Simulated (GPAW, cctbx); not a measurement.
# ZrIr: deformation density and structure factors from DFT

Question: by how much does bonding change the X-ray structure factors of ZrIr, how firmly does DFT give the change, and what does a routine refinement make of it?

The structure was built from the caesium chloride structure type, with a starting volume within about 10 % of a database entry's, and then relaxed; it need not be the stable form. All numbers below are calculated.

## 1. Find the equilibrium geometry

The density hangs on the geometry, so cell and atoms are relaxed first, with the symmetry held. The cutoff is set higher than for the density because stress converges slowly with plane waves.

Settings: GPAW 26.7.0, PBE, 570 eV, 6×6×6 k-points, Fermi–Dirac width 0.1 eV, BFGS to 0.03 eV/Å.

```text
cell
1.0
     3.261515682    0.000000000    0.000000000
     0.000000000    3.261515682    0.000000000
     0.000000000    0.000000000    3.261515682
Zr Ir
1 1
Direct
0.000000000 0.000000000 0.000000000
0.500000000 0.500000000 0.500000000
```

```console
$ OMP_NUM_THREADS=1 gpaw python run.py > gpaw.log
```

```text
BFGS:    0      -18.372022        0.911241
BFGS:    1      -18.399862        0.457696
BFGS:    2      -18.410072        0.018514
cell  3.3044 3.3044 3.3044  90.00 90.00 90.00
volume 36.082 A^3, largest force 0.000 eV/A, largest stress 0.16 GPa
```

After 2 steps the volume has changed by +4.0 % and the energy by -0.038 eV; the largest stress left is 0.16 GPa. It took 50 s on 1 core of Intel(R) Xeon(R) Processor @ 2.80GHz (Skylake/Cascade Lake) (shared host), peak memory 0.18 GiB.

Relaxed structure: Pm-3m (no. 221), a = 3.3044 Å, b = 3.3044 Å, c = 3.3044 Å, α = 90.00°, β = 90.00°, γ = 90.00°.

```csv
atom,mult.,x,y,z
Ir1,1,1/2,1/2,1/2
Zr1,1,0,0,0
```

## 2. The all-electron density

X-rays see the whole electron density, so the PAW density is rebuilt with its core regions. Subtracting spherical free atoms from the same code cancels the cores and leaves the deformation density Δρ, the part due to bonding.

Settings: PBE, 450 eV, 7×7×7 k-points, Fermi–Dirac width 0.1 eV; primitive cell of 2 atoms.

```console
$ OMP_NUM_THREADS=1 gpaw python run.py > gpaw.log
```

```text
|iter:   1|       0s |  -18.542081 | +0.18 |       |
|iter:   2|       1s |  -18.465189 | -2.03 | -1.36 |
|iter:   3|       3s |  -18.264778 | -1.79 | -1.42 |
...
|iter:   7|       9s |  -18.266394c| -5.27 | -3.27 |
|iter:   8|      10s |  -18.266376c| -6.15 | -3.75 |
|iter:   9|      11s |  -18.266372c| -7.57c| -4.56c|
```

```text
grid (36, 36, 36)  electrons 117.000  moved by bonding 0.404 e
deformation density beyond 0.5 A of the nuclei: max 0.069, min -0.147 e/A^3
atom        x       y       z   Voronoi charge  moment
Ir1    0.5000  0.5000  0.5000     -0.204       0.00
Zr2    0.0000  0.0000  0.0000      0.204       0.00
mean inner potential of superposed free atoms 30.717 V
total magnetic moment 0.000 muB
```

Deformation density in a plane through the shortest contact of the Ir atom at the origin, in 0.01 e/Å³ (clipped at ±99); x from -1.6 to 4.5 Å, y from 2.4 down to -2.4 Å:

```text
  .   1   3   2  -3  -3   .   .  -4  -1   3   2   2   .   .   0
 -7  -4   2   2  -2  -3  -2  -6  -6  -2   2   2   2   6  -6  -5
 -1   1   2   2   2   1  -1  -4  -3  -1   1   2   3   3   0   0
  2   2   2   1   2   4   2   1  -1  -2  -3  -1   1   2   2   2
  1   2  -2  -6   2   3   2   2   0  -5  -7  -3  -2  -2   1   2
  1   3  -1 -12   .   1   1   3   0  -4  -6   .  -2  -3   0   3
  1   4   6   .   .   .   5   4   1  -2   .   .   .  -1   0   4
  1   3   2   1   . -11  -1   3   1  -3  -3   .  -6  -4   0   3
  0   2   2   4   1  -6  -2   2   1  -2  -2  -3  -7  -5   0   2
 -1   1   3   4   2   1   2   2   2   2   1  -1  -3  -2  -1   1
 -3  -3  -1   1   2   2   2   0   0   2   3   2   1  -1  -3  -4
 -7  -6  -1  -3  -1   2   1  -5  -7   6   3   2   2  -1  -6  -7
 -4   .   .  -3  -2   2   2   0   .   .   2   2   3  -1  -3   .
```

Atoms in or within 0.15 Å of the plane: Ir (0.0, 0.0), Zr (2.9, 0.0) Å. Dots mark points within about 0.45 Å of a nucleus; large values next to them are atomic features.

Ir gains most (-0.20 e) and Zr loses most (+0.20 e), as electronegativity suggests. Along the shortest contact from the Ir atom at the map's origin, Ir–Zr at 2.86 Å, Δρ is +0.03 e/Å³ at the midpoint and highest, +0.07, 0.66 Å from Ir (points within 0.5 Å of a nucleus left out): little piles up between the atoms. At the midpoints of other shortest contacts it is +0.02 (Ir–Ir, 3.30 Å) and -0.01 (Zr–Zr, 3.30 Å) e/Å³. Point values carry grid noise of about 0.01 e/Å³. The run needed 9 iterations, 23 s.

## 3. Structure factors

The Fourier components of Δρ, added to those of the free atoms, give the static X-ray structure factors; the Mott–Bethe relation turns them into the Fourier components V of the potential that fast electrons feel.

```text
static structure factors of the conventional cell: F in electrons, V (Mott-Bethe) in volts
   h  k  l      d  |F| table  |F| free   |F| DFT   change   |V| free  |V| DFT  change %
   0  1  0  3.3044    35.336    35.290    35.437    0.147     2.372    2.168     -8.6
   0  1  1  2.3366    94.849    94.741    94.593   -0.148    15.438   15.540      0.7
   1  1  1  1.9078    31.831    31.778    31.700   -0.078     2.414    2.450      1.5
   0  2  0  1.6522    84.589    84.533    84.413   -0.119    11.259   11.300      0.4
   0  2  1  1.4778    29.515    29.435    29.384   -0.051     2.099    2.113      0.7
   1  2  1  1.3490    77.607    77.606    77.672    0.067     9.107    9.092     -0.2
   0  2  2  1.1683    72.391    72.391    72.439    0.048     7.735    7.726     -0.1
   1  2  2  1.1015    26.122    26.072    26.081    0.009     1.684    1.683     -0.1
   0  3  0  1.1015    26.122    26.072    26.024   -0.048     1.684    1.692      0.4
   0  3  1  1.0449    68.260    68.238    68.189   -0.049     6.764    6.771      0.1
   1  3  1  0.9963    24.776    24.754    24.737   -0.017     1.544    1.546      0.1
   2  2  2  0.9539    64.845    64.796    64.830    0.035     6.034    6.030     -0.1
   0  3  2  0.9165    23.611    23.608    23.603   -0.005     1.429    1.429      0.0
```

The largest X-ray change is -0.15 e on 011, 0.2 % of |F|. For electrons V goes as (Z − F)/g², so a change of F counts against Z − F, which is small at low angle and wherever the atoms' terms cancel: |V| of 010 moves by -8.6 % (2.37 to 2.17 V) against +0.4 % in |F|. The last three rows change by 0.04 e or less, against 0.15 e at the top: the effect is concentrated at low angle. The tabulated Hartree–Fock atoms differ from the free DFT atoms by up to 0.11 e, so the choice of reference atom matters too.

## 4. Which functional?

The same geometry is run with other functionals, to see whether the bonding signal is larger than the spread between approximations. Free atoms are LDA for LDA and PBE otherwise. Any other changed setting is in the row's label.

| run | ΔF 011 (e) | ΔF 010 (e) | ΔF 020 (e) | q(Ir) (e) | moved (e) | time |
| --- | --- | --- | --- | --- | --- | --- |
| PBE | -0.148 | +0.147 | -0.119 | -0.204 | 0.404 | 23 s |
| LDA | -0.143 | +0.151 | -0.129 | -0.209 | 0.392 | 22 s |
| RPBE | -0.145 | +0.151 | -0.114 | -0.209 | 0.412 | 23 s |

At the base's settings ΔF(011) spans -0.148 to -0.143 e, a spread of 3 % of the PBE value; over the three listed reflections the spread is at most 13 %, so sign and size hold across the functionals. Times are from shared hosts.

## 5. What a spherical-atom refinement makes of it

Routine crystallography fits spherical atoms. To see the bias, intensities are simulated from tabulated atoms plus the DFT change ΔF, so that bonding alone can misfit (1646 reflections of the full sphere, merged to the counts below, to 0.45 Å, 1.5 % proportional noise plus counting noise, assumed isotropic U as listed, Δρ smeared by the mean U) and refined with cctbx over different ranges.

| range | data | R1 | GooF | U Ir1 (true 0.0026) | U Zr1 (true 0.0033) | largest shift (Å) | Δρ max, min (e/Å³) |
| --- | --- | --- | --- | --- | --- | --- | --- |
| all data | 65 | 0.0017 | 0.91 | 0.0026 | 0.0033 | 0.0000 | 0.20, -0.26 |
| low resolution, d > 0.84 | 14 | 0.0019 | 1.08 | 0.0025 | 0.0033 | 0.0000 | 0.09, -0.12 |
| high order, d < 0.75 | 45 | 0.0014 | 0.86 | 0.0026 | 0.0033 | 0.0000 | 0.20, -0.22 |
| occupancies free, d > 0.7 | 23 | 0.0020 | 1.07 | 0.0026 | 0.0033 | 0.0000 | 0.17, -0.14 |

With all data GooF is 0.91, so at this noise the bonding hardly shows; the top residual peak, near noise level, lies 1.20 Å from Ir and 1.66 Å from Zr. No U is off by more than 3 s.u. at low resolution. Symmetry fixes every coordinate, so the shifts are zero by construction. With Ir1 held at 1 and the scale free, the other occupancies refine to Zr1 1.000(0.002), within three s.u. of full.

## 6. Answer

Bonding moves 0.40 e in the primitive cell of ZrIr and changes the structure factors of the conventional cell in the table above by at most 0.15 e (011, 0.2 %), and among reflections above 2 % of the strongest by up to 0.4 % (010). The shortest bond, Ir–Zr, has Δρ = +0.03 e/Å³ at its midpoint. At the base's settings ΔF(011) spans -0.148 to -0.143 e, a spread of 3 % of the PBE value; over the three listed reflections the spread is at most 13 %, so sign and size hold across the functionals. With all data GooF is 0.91, so at this noise the bonding hardly shows. Limits: static density, frozen cores, no spin–orbit coupling.

[Outputs are excerpts: Python notices, other lines and further rows are left out; steps that failed or that the build refused (PBEsol, TPSS) are not shown.]

[Logs are printed without paths, hosts, clocks, repeated set-up lines and the standing remarks that a program may print on its own settings, such as how far it seeks lower states.]
